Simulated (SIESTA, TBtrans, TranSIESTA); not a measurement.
# Ca(111) with the stacking steps - - - -: electron transport, part 2 of 2

Which level of theory is enough for the transmission of Ca(111) with the stacking steps - - - -? The current runs along the third cell vector; the first and last atoms are layers of the leads.

SIESTA 5.4.2, TranSIESTA 5.4.2 and TBtrans 5.4.2; PBE, numerical atomic orbitals (DZP), PseudoDojo norm-conserving files converted to PSML; other levels are named step by step (the session's first sound run).

So far, transmission at the Fermi level: step 4 (T(E) at 0 V, case PBE, DZP) 1.11; step 8 (case energy shift 0.02 Ry) 1.19.

**10. T(E) at 0 V, case basis TZP**

This step: PBE, numerical atomic orbitals (TZP), PseudoDojo norm-conserving files converted to PSML; open system by non-equilibrium Green functions (TBtrans 5.4.2).

TBT.fdf reads:

```
TS.Voltage 0 eV
%block TBT.k
  14 0 0 0.0
  0 14 0 0.0
  0 0 1 0.0
%endblock TBT.k
%block TBT.Contour.line
  from -1.02 eV to 1.02 eV
  delta 0.04 eV
  method mid-rule
%endblock TBT.Contour.line
TBT.T.Bulk true
TBT.DOS.Gf true
TBT.T.Eig 0
TBT.Elecs.Eta 0.0001 eV
%include DEV.fdf
```

Command:

```bash
$ OMP_NUM_THREADS=1 mpirun -n 4 tbtrans TBT.fdf > tzp.tbt0.out
```

Elapsed: 16 s, on 4 MPI ranks of Intel Xeon Platinum 8259CL at 2.50GHz (Skylake/Cascade Lake), shared host; peak memory 0.19 GiB.

One spin. Transmission against energy, zero at the Fermi level:

energy (eV), transmission and a bar from the least value:
```
   -1.000       0.99 #########
   -0.920       0.98 #######
   -0.800       1.08 #################
   -0.720       1.04 ##############
   -0.600       1.10 #####################
   -0.520       1.07 #################
   -0.440       1.07 #################
   -0.320       1.06 ################
   -0.280       1.11 ######################
   -0.240       1.02 ############
   -0.160       1.09 ###################
   -0.120       1.09 ####################
   -0.040       1.13 #######################
    0.000       1.13 #######################
    0.040       1.19 #############################
    0.160       1.09 ###################
    0.240       1.00 ##########
    0.320       0.95 ####
    0.440       0.97 #######
    0.520       0.91 
    0.600       0.92 ##
    0.720       1.11 #####################
    0.800       1.14 ########################
    0.920       1.19 ##############################
    1.000       1.16 ##########################
```

The conductance is 1.13 G0, 1.7 % over that of the case PBE, DZP. Per area that is a resistance of 0.00150 Ω µm², or 0.0896 fΩ m² once the contact resistance of the lead's 1.207 channels (thermal mean) is taken off.

**11. The junction at zero bias**

This step: PBE, numerical atomic orbitals (DZ), PseudoDojo norm-conserving files converted to PSML; open system by non-equilibrium Green functions (TranSIESTA 5.4.2).

Changed here: basis DZ. A smaller basis is cheaper as a rule and a larger one more complete; the conductance shows what that is worth. The electrode was run again at this level first.

DEV.fdf reads:

```
SystemLabel DEV
NumberOfAtoms 17
NumberOfSpecies 1
%block ChemicalSpeciesLabel
  1 20 Ca
%endblock ChemicalSpeciesLabel
LatticeConstant 1.0 Ang
%block LatticeVectors
  3.903229 0.000000 0.000000
  1.951615 3.380296 0.000000
  0.000000 0.000000 54.178549
%endblock LatticeVectors
AtomicCoordinatesFormat Ang
%block AtomicCoordinatesAndAtomicSpecies
  0.000000 0.000000 1.593487 1
  1.951615 1.126765 4.780460 1
  3.903229 2.253531 7.967434 1
  0.000000 0.000000 11.154407 1
  1.951615 1.126765 14.341381 1
  3.903229 2.253531 17.528354 1
  1.951615 1.126765 20.715328 1
  0.000000 0.000000 23.902301 1
  3.903229 2.253531 27.089275 1
  1.951615 1.126765 30.276248 1
  3.903229 2.253531 33.463222 1
  0.000000 0.000000 36.650195 1
  1.951615 1.126765 39.837169 1
  3.903229 2.253531 43.024142 1
  0.000000 0.000000 46.211116 1
  1.951615 1.126765 49.398089 1
  3.903229 2.253531 52.585063 1
%endblock AtomicCoordinatesAndAtomicSpecies
XC.Functional GGA
XC.Authors PBE
PAO.BasisSize DZ
PAO.EnergyShift 0.01 Ry
PAO.SplitNorm 0.15
Mesh.Cutoff 300 Ry
ElectronicTemperature 300 K
Spin non-polarized
MaxSCFIterations 200
SCF.MustConverge true
SCF.DM.Tolerance 0.002
SCF.H.Tolerance 0.03 eV
TS.SCF.DM.Tolerance 0.0001
TS.SCF.H.Tolerance 2.205e-04 Ry
SCF.Mixer.Method Pulay
SCF.Mixer.Weight 0.05
SCF.Mixer.History 10
WriteMullikenPop 1
%block kgrid.MonkhorstPack
  8 0 0 0.0
  0 8 0 0.0
  0 0 2 0.0
%endblock kgrid.MonkhorstPack
%block TS.Elecs
  Left
  Right
%endblock TS.Elecs
%block TS.Elec.Left
  HS ELEC.TSHS
  chemical-potential Left
  semi-inf-direction -A3
  electrode-position 1
  bulk true
  Eta 0.0001 eV
  Out-of-core true
  tbt.Out-of-core false
%endblock TS.Elec.Left
%block TS.Elec.Right
  HS ELEC.TSHS
  chemical-potential Right
  semi-inf-direction +A3
  electrode-position end -1
  bulk true
  Eta 0.0001 eV
  Out-of-core true
  tbt.Out-of-core false
%endblock TS.Elec.Right
%block TS.ChemPots
  Left
  Right
%endblock TS.ChemPots
%block TS.ChemPot.Left
  mu V/2
  contour.eq
    begin
      C-Left
      T-Left
    end
%endblock TS.ChemPot.Left
%block TS.Contour.C-Left
  part circle
  from -70.0 eV + V/2 to -10 kT + V/2
  points 40
  method g-legendre
%endblock TS.Contour.C-Left
%block TS.Contour.T-Left
  part tail
  from prev to inf
  points 10
  method g-fermi
%endblock TS.Contour.T-Left
%block TS.ChemPot.Right
  mu -V/2
  contour.eq
    begin
      C-Right
      T-Right
    end
%endblock TS.ChemPot.Right
%block TS.Contour.C-Right
  part circle
  from -70.0 eV - V/2 to -10 kT - V/2
  points 40
  method g-legendre
%endblock TS.Contour.C-Right
%block TS.Contour.T-Right
  part tail
  from prev to inf
  points 10
  method g-fermi
%endblock TS.Contour.T-Right
TS.Elecs.Neglect.Principal true
TS.Contours.Eq.Pole 2.5 eV
%block TS.Contours.nEq
  neq
%endblock TS.Contours.nEq
%block TS.Contour.nEq.neq
  part line
  from -|V|/2 - 5 kT to |V|/2 + 5 kT
  delta 0.02 eV
  method mid-rule
%endblock TS.Contour.nEq.neq
Diag.ParallelOverK true
SaveElectrostaticPotential true
DM.UseSaveDM true
SolutionMethod transiesta
TS.Voltage 0 eV
TS.SCF.dQ.Converge false
TS.Contours.nEq.Eta 0.005 eV
```

Command:

```bash
$ OMP_NUM_THREADS=1 mpirun -n 4 siesta DEV.fdf > dz.scf0.out
```

The job ended after 21 s (4 MPI ranks; peak memory 0.8 GiB).

The run finished with changed settings (basis = "DZ"); it serves as a test.

At this level the lead has no channel at the Fermi level, though it is a metal at the first level: this basis is too small to describe it, and what T shows is the broadening's floor.

The two runs compared:

| quantity | this run | sound run | difference |
| --- | --- | --- | --- |
| orbitals | 102 | 153 | -51 |
| excess charge of the open region (e) | 0.00897 | 9.390e-4 | 0.00803 |

**12. Transmission at zero bias**

This step: PBE, numerical atomic orbitals (DZ), PseudoDojo norm-conserving files converted to PSML; open system by non-equilibrium Green functions (TBtrans 5.4.2).

TBT.fdf is that of step 10.

Command:

```bash
$ OMP_NUM_THREADS=1 mpirun -n 4 tbtrans TBT.fdf > dz.tbt0.out
```

Wall time 4.3 s (4 MPI ranks); peak memory 0.2 GiB.

The run finished with changed settings (basis = "DZ"); it serves as a test.

At this level the lead has no channel at the Fermi level, though it is a metal at the first level: this basis is too small to describe it, and what T shows is the broadening's floor.

**13. Levels compared**

This step: transmission of one junction over levels of basis, functional and code, with cost (SIESTA post-processed).

The levels are set side by side. They share one geometry, unless a row names other leads, so they differ by the settings that each row names.

Times from shared hosts; unsound rungs are left out. Ladder, by row:

| level | program | T at E_F, sum over listed spins | conductance (G0) | r.m.s. of T(E) from the first row | core-minutes, all zero-bias steps |
| --- | --- | --- | --- | --- | --- |
| PBE, DZP | TBtrans | 1.109 | 1.116 | 0 | 5.62 |
| energy shift 0.02 Ry | TBtrans | 1.189 | 1.161 | 0.06309 | 4.4 |
| basis TZP | TBtrans | 1.128 | 1.135 | 0.04007 | 6.46 |

1e-10 stands for smaller values and for energies where a level's lead has no channel. The transmission by energy, zero at the Fermi level:

| energy (eV) | PBE, DZP | energy shift 0.02 Ry | basis TZP |
| --- | --- | --- | --- |
| -1.000 | 0.993 | 0.955 | 0.991 |
| -0.920 | 0.984 | 0.970 | 0.980 |
| -0.840 | 1.07 | 1.03 | 1.05 |
| -0.800 | 0.953 | 0.952 | 1.08 |
| -0.720 | 1.04 | 1.07 | 1.04 |
| -0.600 | 1.13 | 1.13 | 1.10 |
| -0.520 | 1.06 | 1.07 | 1.07 |
| -0.440 | 1.05 | 1.05 | 1.07 |
| -0.360 | 1.07 | 1.10 | 1.08 |
| -0.320 | 1.02 | 1.16 | 1.06 |
| -0.240 | 1.01 | 1.02 | 1.02 |
| -0.160 | 1.07 | 1.11 | 1.09 |
| -0.040 | 1.11 | 1.13 | 1.13 |
| 0.000 | 1.11 | 1.19 | 1.13 |
| 0.040 | 1.17 | 1.18 | 1.19 |
| 0.160 | 0.991 | 1.09 | 1.09 |
| 0.240 | 0.956 | 0.969 | 1 |
| 0.320 | 0.922 | 0.935 | 0.950 |
| 0.440 | 0.929 | 0.901 | 0.971 |
| 0.520 | 0.785 | 0.802 | 0.909 |
| 0.600 | 0.857 | 0.808 | 0.925 |
| 0.720 | 1.10 | 0.934 | 1.11 |
| 0.800 | 1.11 | 0.984 | 1.14 |
| 0.920 | 1.17 | 1.09 | 1.19 |
| 1.000 | 1.14 | 1.10 | 1.16 |

**14. Self-consistent junction, 0 V: xc = "DRSLL"**

This step: DRSLL, numerical atomic orbitals (DZP), PseudoDojo norm-conserving files converted to PSML; open system by non-equilibrium Green functions (TranSIESTA 5.4.2).

Changed here: functional DRSLL. The functional moves the levels of the channel against the Fermi level. The pseudopotentials stay those of the first functional, a mismatch that the program tolerates. The electrode was run again at this level first.

DEV.fdf, as its differences from that of step 11:

```diff
@@ -32,5 +32,5 @@
 %endblock AtomicCoordinatesAndAtomicSpecies
-XC.Functional GGA
-XC.Authors PBE
-PAO.BasisSize DZ
+XC.Functional VDW
+XC.Authors DRSLL
+PAO.BasisSize DZP
 PAO.EnergyShift 0.01 Ry
```

Command:

```bash
$ OMP_NUM_THREADS=1 mpirun -n 4 siesta DEV.fdf > dzp.v0.scf0.out
```

Elapsed: 3.3 min, on 4 MPI ranks; peak memory 1.4 GiB.

The open region is not held to a fixed charge; it ends 0.0016 electron over neutrality, which is small.

**15. T(E) at 0 V: xc = "DRSLL"**

This step: DRSLL, numerical atomic orbitals (DZP), PseudoDojo norm-conserving files converted to PSML; open system by non-equilibrium Green functions (TBtrans 5.4.2).

TBT.fdf is that of step 12.

Command:

```bash
$ OMP_NUM_THREADS=1 mpirun -n 4 tbtrans TBT.fdf > dzp.v0.tbt0.out
```

Wall time 14 s (4 MPI ranks); peak memory 0.2 GiB.

One spin. Transmission against energy, zero at the Fermi level:

| energy (eV) | transmission |
| --- | --- |
| -1.000 | 0.994 |
| -0.920 | 0.986 |
| -0.880 | 1.01 |
| -0.840 | 1.07 |
| -0.800 | 0.952 |
| -0.720 | 1.03 |
| -0.640 | 1.07 |
| -0.600 | 1.07 |
| -0.520 | 1.06 |
| -0.440 | 1.04 |
| -0.360 | 1.06 |
| -0.320 | 1.01 |
| -0.240 | 1.000 |
| -0.160 | 1.07 |
| -0.120 | 1.04 |
| -0.040 | 1.10 |
| 0.000 | 1.10 |
| 0.040 | 1.16 |
| 0.120 | 1.09 |
| 0.160 | 0.991 |
| 0.240 | 0.923 |
| 0.320 | 0.938 |
| 0.360 | 0.923 |
| 0.440 | 0.880 |
| 0.520 | 0.800 |
| 0.600 | 0.859 |
| 0.640 | 0.912 |
| 0.720 | 1.10 |
| 0.800 | 1.12 |
| 0.880 | 1.14 |
| 0.920 | 1.19 |
| 1.000 | 1.15 |

The conductance is 1.11 G0, within 0.5 % of that of the case PBE, DZP. Per area that is a resistance of 0.00153 Ω µm², or 0.122 fΩ m² once the contact resistance of the lead's 1.206 channels (thermal mean) is taken off.

**16. What came out**

- conductance, PBE, DZP: 1.12 G₀
- conductance, energy shift 0.02 Ry: 1.16 G₀
- conductance, basis TZP: 1.13 G₀
- conductance, functional DRSLL, no harm here: 1.11 G₀

The conductance is 1.12 G0 by PBE, DZP and spans 1.12 (PBE, DZP) to 1.16 G0 (energy shift 0.02 Ry) over the 3 levels of the ladder counted here; side tests aren't counted. So the choice moves it by 4.0 %; the share of each level's own lead channels that is reflected runs from 5.9 to 7.5 %. In the case PBE, DZP the junction passes 93 % of what the lead's channels allow, close to ballistic. Among rungs that give a conductance the cost spans 4.4 to 6.5 core-minutes on shared hosts, where costs within about 30 % count as alike and the number of cycles enters too; among the ladder's rungs the cheapest within 10 % of the conductance by PBE, DZP is energy shift 0.02 Ry or PBE, DZP, a match at the Fermi level that need not hold over the whole curve. The geometry stands as built, unrelaxed. The transverse mesh and the energy step were not refined, so the conductance is not shown to be converged. TranSIESTA warns that the electrodes have fewer than the 20 k-points along the current that it recommends. Of the session's 19 records, 5 are not shown: repeated electrode runs and relaxations, cycles of the same form as earlier ones, some side tests of settings, or summaries that rest on unsound runs.

[Logs are printed without paths, hosts, clocks, repeated set-up lines and the standing remarks that a program may print on its own settings, such as how far it seeks lower states.]

[Hosts, paths, dates, database ids (printed as entryN), source tags and the programs' standing remarks are cut or masked in the printed files.]
